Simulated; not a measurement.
# Quasiparticle gap of PtSe2/PtSe2 (1T bilayer)

Wanted: the gap of PtSe2/PtSe2 (1T bilayer) with a many-body correction, and the time that it takes.

Calculated with an electronic-structure code; PBE, then G0W0 on it, plane waves, PAW.

Most raw output is cut from this account.

In doubt: masses and optical values from hybrid runs of this build are listed as unsure (in some of the runs), which bears on the screening that GW takes from such a start.

## 1. The starting structure

The cell holds 6 atoms: 2 Pt and 4 Se. Cell: a = 3.750 Å, b = 3.750 Å, c = 43.900 Å, α = 90.0°, β = 90.0°, γ = 120.0°. It derives from Pt1Se2. Regions: layer 1 (PtSe2), 3 atoms (1 Pt and 2 Se); layer 2 (PtSe2), 3 atoms (1 Pt and 2 Se). Vacuum lies along c.

The start is a generated structure, not a measured one. At the settings of the band run the largest force is still 0.10 eV/Å. Spin-orbit coupling is left out unless a step names it. The Coulomb interaction is cut off across the vacuum.

## 2. Relaxation

The structure is relaxed first.

This step: DFT, PBE-D3(BJ), plane waves, PAW; PAW set soft_1.

Input file input.yaml:

```yaml
crystal:
  lattice:
    - [3.75, 0.0, 0.0]
    - [-1.875, 3.2475952642, 0.0]
    - [0.0, 0.0, 43.9]
  atoms:
    - { symbol: Pt, position: [0.0, 0.0, 0.4348519362] }
    - { symbol: Se, position: [0.3333333333, 0.6666666667, 0.4646924829] }
    - { symbol: Se, position: [0.6666666667, 0.3333333333, 0.4050113895] }
    - { symbol: Pt, position: [0.3333333333, 0.6666666667, 0.5651480638] }
    - { symbol: Se, position: [0.6666666667, 0.3333333333, 0.5949886105] }
    - { symbol: Se, position: [0.0, 0.0, 0.5353075171] }
  periodic: [true, true, false]
kpoints:
  mp_grid: { grid: [6, 6, 1] }
hamiltonian:
  xc: pbe
  dispersion: d3bj
  pseudopotentials: { kind: paw, paw: { folder: soft_1 } }
scf:
  occupations: { method: fermi_dirac, width: 0.02 }
relax:
  f_tol: 0.01
  max_steps: 100
  cell: {}
```

The run is started by

```bash
$ dft run input.yaml --threads 3 --pin off --max-ram 92160MiB --backend cuda --events-out ev --progress --plain --runs-dir out --devices 1 --max-vram 13GiB
```

Wall time 19 s (1 × NVIDIA H100 80GB HBM3 (shared by 6 runs) with 3 threads of AMD EPYC 7R13 (Zen 3), shared host); peak memory 1.1 GiB.

The steps of the relaxation:

```
step  energy less that of the first step (eV)  largest force component (eV/Å)  volume (Å³)
   1                                   0.0000                          0.0948       534.64
   2                                  -0.0114                          0.1124       519.42
   3                                  -0.0197                          0.1604       518.64
   4                                  -0.0271                          0.0851       521.68
   5                                  -0.0278                          0.0730       524.00
   6                                  -0.0288                          0.0024       523.20
  7*                                  -0.0280                          0.0026       523.20
```

Relaxation steps marked * repeat the geometry before them on a plane-wave basis chosen anew for their cell, so energy and pressure can jump there.

Forces are held to the 12 operations that the run works with; a distortion that breaks them can't arise in this run.

```
cell as run  before  after  change
      a (Å)   3.750  3.710  -1.1 %
      b (Å)   3.750  3.710  -1.1 %
```

The atoms that moved most (Å, along periodic axes as changes of fractional coordinates times the final cell, across vacuum about the mean position):

```
atom     dx     dy      dz  length
 Se2  0.000  0.000   0.090   0.090
 Se6  0.000  0.000  -0.090   0.090
 Pt1  0.000  0.000   0.083   0.083
 Pt4  0.000  0.000  -0.083   0.083
 Se5  0.000  0.000  -0.067   0.067
 Se3  0.000  0.000   0.067   0.067
```

The relaxed structure:

```cif
data_structure
_symmetry_space_group_name_H-M 'P 1'
_symmetry_Int_Tables_number 1
_cell_length_a 3.7097
_cell_length_b 3.7097
_cell_length_c 43.9000
_cell_angle_alpha 90.000
_cell_angle_beta 90.000
_cell_angle_gamma 120.000
_cell_volume 523.20
loop_
_atom_site_label
_atom_site_type_symbol
_atom_site_fract_x
_atom_site_fract_y
_atom_site_fract_z
_atom_site_occupancy
Pt1 Pt 0.00000 0.00000 0.43674 1
Se2 Se 0.33333 0.66667 0.46675 1
Se3 Se 0.66667 0.33333 0.40653 1
Pt4 Pt 0.33333 0.66667 0.56326 1
Se5 Se 0.66667 0.33333 0.59347 1
Se6 Se 0.00000 0.00000 0.53325 1
```

The program's warnings for this run: band table not solved further.

## 3. Bands along the symmetry lines

Levels along a band path and on the mesh show where this functional puts the band edges.

This step: DFT, PBE, plane waves, PAW; PAW set soft_1.

The cell differs from the one that the last finished run ended in (c 43.900 → 39.600 Å).

Input file input.yaml:

```yaml
crystal:
  lattice:
    - [3.7096870707, 0.0, 0.0]
    - [-1.8548435354, 3.2126832433, 0.0]
    - [0.0, 0.0, 39.6]
  atoms:
    - { symbol: Pt, position: [0.0, 0.0, 0.4298689117] }
    - { symbol: Se, position: [0.3333333333, 0.6666666667, 0.4631409329] }
    - { symbol: Se, position: [0.6666666667, 0.3333333333, 0.3963767553] }
    - { symbol: Pt, position: [0.3333333333, 0.6666666667, 0.5701310883] }
    - { symbol: Se, position: [0.6666666667, 0.3333333333, 0.6036232447] }
    - { symbol: Se, position: [0.0, 0.0, 0.5368590671] }
  periodic: [true, true, false]
kpoints:
  mp_grid: { grid: [6, 6, 1] }
  band_path:
    path:
      - [0, 0, 0]
      - [0.5, 0, 0]
      - [0.3333333333333, 0.3333333333333, 0]
      - [0, 0, 0]
    npoints: 10
hamiltonian:
  xc: pbe
  pseudopotentials: { kind: paw, paw: { folder: soft_1 } }
scf:
  occupations: { method: fermi_dirac, width: 0.02 }
  n_extra_bands: 6
output:
  eigenvalues: true
  forces: true
  stress: true
  write_density: true
  write_potential: true
  elf: true
  volumetric_format: npy
```

Elapsed: 6 s, on 1 × NVIDIA H100 80GB HBM3 (shared by 6 runs) with 3 threads; peak memory 1.1 GiB.

Numbers from this step:

```yaml
filled_bands: 50
gap: 0.6581 eV
valence_top_at: k = (0.067, 0.067, 0.000)
conduction_bottom_at: k = (0.250, 0.000, 0.000)
least_direct_gap: 1.103 eV
cell_height: 39.6 Å
thickness_between_outer_atoms: 8.207 Å
ionisation_potential_top_face: 5.137 eV
electron_affinity_top_face: 4.478 eV
```

Over mesh and path the gap is 0.658 eV, from k = (0.067, 0.067, 0.000) to k = (0.250, 0.000, 0.000). The least direct gap found is 1.103 eV, at k = (0.200, 0.000, 0.000). On the 6×6×1 mesh alone the same run gives 0.952 eV, so that mesh misses an edge of PBE: 0.952 − 0.658 = +0.294 eV. The program's warnings for this run: xc potential rough in thin density.

The electronic bands at the labelled points (eV, zero at the top of the highest nominally filled band):

```
  point  band 47  band 48  band 49  band 50  band 51  band 52  band 53  band 54
      Γ    -0.63    -0.49    -0.49    -0.36     2.34     2.34     2.47     2.47
halfway    -0.99    -0.97    -0.82    -0.59     0.66     1.37     1.86     2.12
      M    -2.45    -2.27    -2.23    -1.77     1.60     1.96     2.15     2.32
halfway    -1.92    -1.63    -1.57    -1.45     1.12     1.32     1.77     1.90
      K    -1.58    -1.48    -1.48    -1.48     0.86     1.22     1.22     1.59
halfway    -1.41    -1.10    -0.71    -0.49     0.97     1.14     1.37     1.79
      Γ    -0.63    -0.49    -0.49    -0.36     2.34     2.34     2.47     2.47
```

Electrostatic potential energy in the ca plane at fractional y = 0.000, with atoms of Pt and Se within 0.2 Å of it. With pseudopotentials it is smooth inside the atoms' cores, unlike the true potential.

Ten even steps from '0' (-44 eV) to '9' (0 eV), each cell a mean:
```
99999999999999999999971000179999975896589999
99999999999999999999985101489999985444789999
99999999999999999999988666889999998777888999
99999999999999999998888888888899999998888888
99999999999999999998778999877899999998877777
99999999999999999998888999888899999998877888
99999999999999999999888878888999999888888888
99999999999999999999987323689999987556889999
99999999999999999999983000279999975674689999
99999999999999999999970000079999965997489999
```
Columns run along c (16.0 Å, from fractional 0.21 to 0.62 of the cell; values clipped at the 3rd and 97th percentile), rows up along a (3.7 Å). Atoms in or near the plane, at fractional coordinates: Pt at (0.43, 0.00), Se at (0.54, 0.00).

Valence density in the ca plane at fractional y = 0.000, with atoms of Pt and Se within 0.2 Å of it. It is the smooth field of the valence electrons, not physical close to the nuclei.

Ten steps, logarithmic in the rise over the least value, from '0' (0 e/Å³) to '9' (41 e/Å³), each cell a mean:
```
00000000000000000000014666410000013785210000
00000000000000000000012454210000012332110000
00000000000000000000011222110000001111111000
00000000000000000000111111111000000001111111
00000000000000000001111000111100000000111111
00000000000000000000111000111000000001111111
00000000000000000000011111111000000111111111
00000000000000000000011333210000001222110000
00000000000000000000013565310000012563110000
00000000000000000000014676420000014996210000
```
Columns run along c (16.0 Å, from fractional 0.21 to 0.62 of the cell), rows up along a (3.7 Å). Atoms in or near the plane, at fractional coordinates: Pt at (0.43, 0.00), Se at (0.54, 0.00).

## 4. One-shot GW

G0W0 replaces the xc potential by a self-energy built once from the orbitals of the start. Levels are corrected in the window of bands that the input names, at points of the mesh.

This step: G0W0 on PBE, plane waves, PAW; PAW set soft_1.

input.yaml, the sections that differ from step 3:

```yaml
kpoints:
  mp_grid: { grid: [6, 6, 1] }
scf:
  occupations: { method: fixed }
  convergence: { dr2_threshold: 1.0e-10 }
gw:
  n_empty_bands: 766
  ecut_chi: 80.0
  qp_bands: [v2, c2]
  qp_kpoints: band_edges
  screening: { model: contour_deformation }
# crystal, hamiltonian: as in step 3
# output: removed
```

Wall time 53 s (1 × NVIDIA H100 80GB HBM3 (shared by 6 runs) with 3 threads); peak memory 2.8 GiB; 81 s of CPU time.

This step gave:

* bands summed: 816
* plane waves in the screening matrix: 795
* q-points in the mesh: 36
* G0W0 gap over the corrected points: 1.517 eV
* k of the valence top: 0, 0.1667, 0
* k of the conduction bottom: 0.3333, 0.3333, 0
* starting gap on the mesh: 0.9522 eV
* Z at the valence top: 0.7174
* Z at the conduction bottom: 0.7210
* least direct G0W0 gap over the corrected points: 1.719 eV

Over 6 of 7 irreducible mesh points the G0W0 gap is 1.517 eV, from k = (0.000, 0.167, 0.000) to k = (0.333, 0.333, 0.000). The PBE gap of this run on the mesh is 0.952 eV. The two states that bound the G0W0 gap lie that far apart at the start, so the correction of the gap is 1.517 − 0.952 = +0.565 eV.

Labels follow the order of the start: v1 is the top filled band, c1 the lowest empty one; levels that stay degenerate share a row, the window can cut a multiplet, doubted levels are not marked in this list, bands outside the window were not corrected, and the list may be a part of the corrected levels. Levels before and after the correction, in eV, zero at the valence-band top of each column:

```
           conduction bottom  valence top
Kohn-Sham               0.95         0.00
     G0W0               1.52         0.00
```

```
                           level  occupation  energy (eV)
Kohn-Sham         (0 0.167 0) v2           2       -0.449
Kohn-Sham         (0 0.167 0) v1           2        0.000
Kohn-Sham         (0 0.167 0) c1           0        1.139
Kohn-Sham         (0 0.167 0) c2           0        1.436
Kohn-Sham  (0.333 0.333 0) v2-v1           2       -1.383
Kohn-Sham     (0.333 0.333 0) c1           0        0.952
Kohn-Sham     (0.333 0.333 0) c2           0        1.314
     G0W0         (0 0.167 0) v2           2       -0.494
     G0W0         (0 0.167 0) v1           2        0.000
     G0W0         (0 0.167 0) c1           0        1.719
     G0W0         (0 0.167 0) c2           0        2.032
     G0W0  (0.333 0.333 0) v2-v1           2       -1.426
     G0W0     (0.333 0.333 0) c1           0        1.517
     G0W0     (0.333 0.333 0) c2           0        1.940
```

The parts of the quasiparticle energy for the two states that bound the G0W0 gap, in eV on the run's own scale (QP = start + Σx + Σc − Vxc, with Σc at the quasiparticle energy):

```
             edge                      k  band   start       Σx      Σc      Vxc      Z      QP
      valence top  (0.000, 0.167, 0.000)    50  −5.233  −19.182   1.389  −17.564  0.717  −5.462
conduction bottom  (0.333, 0.333, 0.000)    51  −4.281  −15.350  −2.834  −18.520  0.721  −3.945
```

## 5. Spin-orbit coupling

This run has two-component orbitals with spin-orbit coupling.

This step: DFT, PBE with spin-orbit coupling, plane waves, PAW; PAW set soft_1.

Edit input.yaml of step 4 so:

```diff
@@ -15,13 +15,23 @@
   mp_grid: { grid: [6, 6, 1] }
+  band_path:
+    path:
+      - [0.0, 0.0, 0.0]
+      - [0.5, 0.0, 0.0]
+      - [0.3333333333, 0.3333333333, 0.0]
+      - [0.0666666667, 0.0666666667, 0.0]
+      - [0.25, 0.0, 0.0]
+      - [0.2, 0.0, 0.0]
+    npoints: 1
 hamiltonian:
   xc: pbe
-  pseudopotentials: { kind: paw, paw: { folder: soft_1 } }
+  pseudopotentials: { kind: paw_fr, paw: { folder: soft_1 } }
 scf:
-  occupations: { method: fixed }
-  convergence: { dr2_threshold: 1.0e-10 }
-gw:
-  n_empty_bands: 766
-  ecut_chi: 80.0
-  qp_bands: [v2, c2]
-  qp_kpoints: band_edges
-  screening: { model: contour_deformation }
+  occupations: { method: fermi_dirac, width: 0.02 }
+  n_extra_bands: 12
+magnetization:
+  noncollinear: true
+  spin_orbit: true
+output:
+  eigenvalues: true
+  forces: true
+  stress: true
```

Elapsed: 9.6 s, on 1 × NVIDIA H100 80GB HBM3 (shared by 6 runs) with 3 threads; peak memory 1.3 GiB; 15 s of CPU time.

Numbers from this step:

```yaml
gap: 0.6406 eV
valence_top_at: k = (0.067, 0.067, 0.000)
conduction_bottom_at: k = (0.250, 0.000, 0.000)
least_direct_gap: 1.034 eV
cell_height: 39.6 Å
thickness_between_outer_atoms: 8.207 Å
ionisation_potential_top_face: 5.090 eV
electron_affinity_top_face: 4.450 eV
```

Over mesh and listed points the gap is 0.641 eV, from k = (0.067, 0.067, 0.000) to k = (0.250, 0.000, 0.000). The least direct gap found is 1.034 eV, at k = (0.200, 0.000, 0.000). On the 6×6×1 mesh alone the same run gives 0.910 eV, so that mesh misses an edge of PBE+SOC: 0.910 − 0.641 = +0.269 eV. PBE+SOC against PBE: 0.641 − 0.658 = −0.017 eV, with the same mesh, set of files (read in its fully relativistic form for the spin-orbit run) and cutoff, and both edges at the same k points. The spin-orbit run sees mesh and listed points alone, so its gap is an upper bound: the coupling can move an edge off these points, and the change over the zone, its sign included where it is small, is not known.

## 6. Side by side

Each gap is the least one over the points named; times are wall times on shared hosts, not benchmarks. A G0W0 time includes the run's own self-consistent start. Runs with listed points see these and the mesh alone, so an edge that moves elsewhere is missed. Rows marked * are further runs, not shown as steps, whose inputs differ from the G0W0 step on the same start in the columns given; solver thresholds can differ too.

```
    level   mesh       files, cutoff  bands summed, screening                          points  gap (eV)            valence top      conduction bottom  least direct gap (eV)   time
      PBE  6×6×1  soft_1 PAW, 420 eV                        -                   mesh and path     0.658  (0.067, 0.067, 0.000)  (0.250, 0.000, 0.000)                  1.103    6 s
  PBE+SOC  6×6×1  soft_1 PAW, 420 eV                        -          mesh and listed points     0.641  (0.067, 0.067, 0.000)  (0.250, 0.000, 0.000)                  1.034  9.6 s
G0W0@PBE*  6×6×1  soft_1 PAW, 420 eV               362, 44 eV  6 of 7 irreducible mesh points     1.439  (0.000, 0.167, 0.000)  (0.333, 0.333, 0.000)                  1.650   30 s
 G0W0@PBE  6×6×1  soft_1 PAW, 420 eV               816, 80 eV  6 of 7 irreducible mesh points     1.517  (0.000, 0.167, 0.000)  (0.333, 0.333, 0.000)                  1.719   53 s
```

## 7. Results

```
PBE gap over mesh and path                       : 0.658 eV, from k = (0.067, 0.067, 0.000) to k = (0.250, 0.000, 0.000)
G0W0@PBE gap over 6 of 7 irreducible mesh points : 1.517 eV, from k = (0.000, 0.167, 0.000) to k = (0.333, 0.333, 0.000)
PBE+SOC gap over mesh and listed points          : 0.641 eV
GW settings                                      : 6×6×1 mesh, 766 empty bands, screening to 80 eV, PAW set soft_1 files
known limits                                     : finite bands, screening cutoff and k mesh; no spin-orbit coupling in G0W0; no spin polarisation
```

**Reading.** Over 6 of 7 irreducible mesh points the G0W0 gap is 1.517 eV, from k = (0.000, 0.167, 0.000) to k = (0.333, 0.333, 0.000). The PBE gap of this run on the mesh is 0.952 eV. The two states that bound the G0W0 gap lie that far apart at the start, so the correction of the gap is 1.517 − 0.952 = +0.565 eV. The valence state moves by −5.462 − (−5.233) = −0.229 eV and the conduction state by −3.945 − (−4.281) = +0.336 eV, on the run's own scale; with 362 bands the edge states move by +0.086 and +0.573 eV, so the split between the edges depends on the bands and cutoff. Over mesh and path, PBE puts the valence top at k = (0.067, 0.067, 0.000) and conduction bottom at k = (0.250, 0.000, 0.000), where no G0W0 correction was computed. The G0W0 gap over the whole zone is therefore not known from this run; at its settings it can only be equal to or under the 1.517 eV found, and no correction is carried over from another point. For the start itself the gap is 0.658 eV over mesh and path and 0.952 eV on the mesh of the G0W0 run. From 362 bands and 44 eV to 816 bands and 80 eV the gap moves by 1.517 − 1.439 = +0.078 eV; bands and screening cutoff rise together, so their parts are not told apart. Two runs can't test a law of convergence, so the limit is not known. G0W0 on other starts in this series, not shown as steps and not all at these settings: 1.822 eV on HSE06 (6×6×1, soft_1 PAW, 406 bands, 48 eV). PBE+SOC against PBE: 0.641 − 0.658 = −0.017 eV, with the same mesh, set of files (read in its fully relativistic form for the spin-orbit run) and cutoff, and both edges at the same k points. The spin-orbit run sees mesh and listed points alone, so its gap is an upper bound: the coupling can move an edge off these points, and the change over the zone, its sign included where it is small, is not known. What spin-orbit coupling does to the G0W0 levels was not computed, so no sum with the G0W0 gap is formed. The G0W0 runs are scalar-relativistic. The runs have no spin polarisation, and the cell holds Pt; whether a magnetic state lies lower is not shown here. Where d states form a band edge, one-shot GW is known to depend on its start; the orbital character of the edges was not analysed here. No pair of G0W0 runs that differ in the mesh alone is shown (6×6×1 is a supercell whose nearest images lie 22 Å apart), so the error from the mesh is not known here. G0W0 is shown with one set of atomic data (soft_1 PAW), so the error from the files is not known here.

[Paths, hosts, dates, memory and timing lines, banners, echoed tables and standing remarks are left out of the program output.]

[Logs are printed without paths, hosts, clocks, repeated set-up lines and the standing remarks that a program may print on its own settings, such as how far it seeks lower states.]

[Runs of the session that timed out or met a known fault of the program may be left out.]

[Cells called generated may have been cut or substituted from an entry of the Crystallography Open Database or the Materials Project.]

[Hosts, paths, dates, database ids (printed as entryN), source tags and the programs' standing remarks are cut or masked in the printed files.]
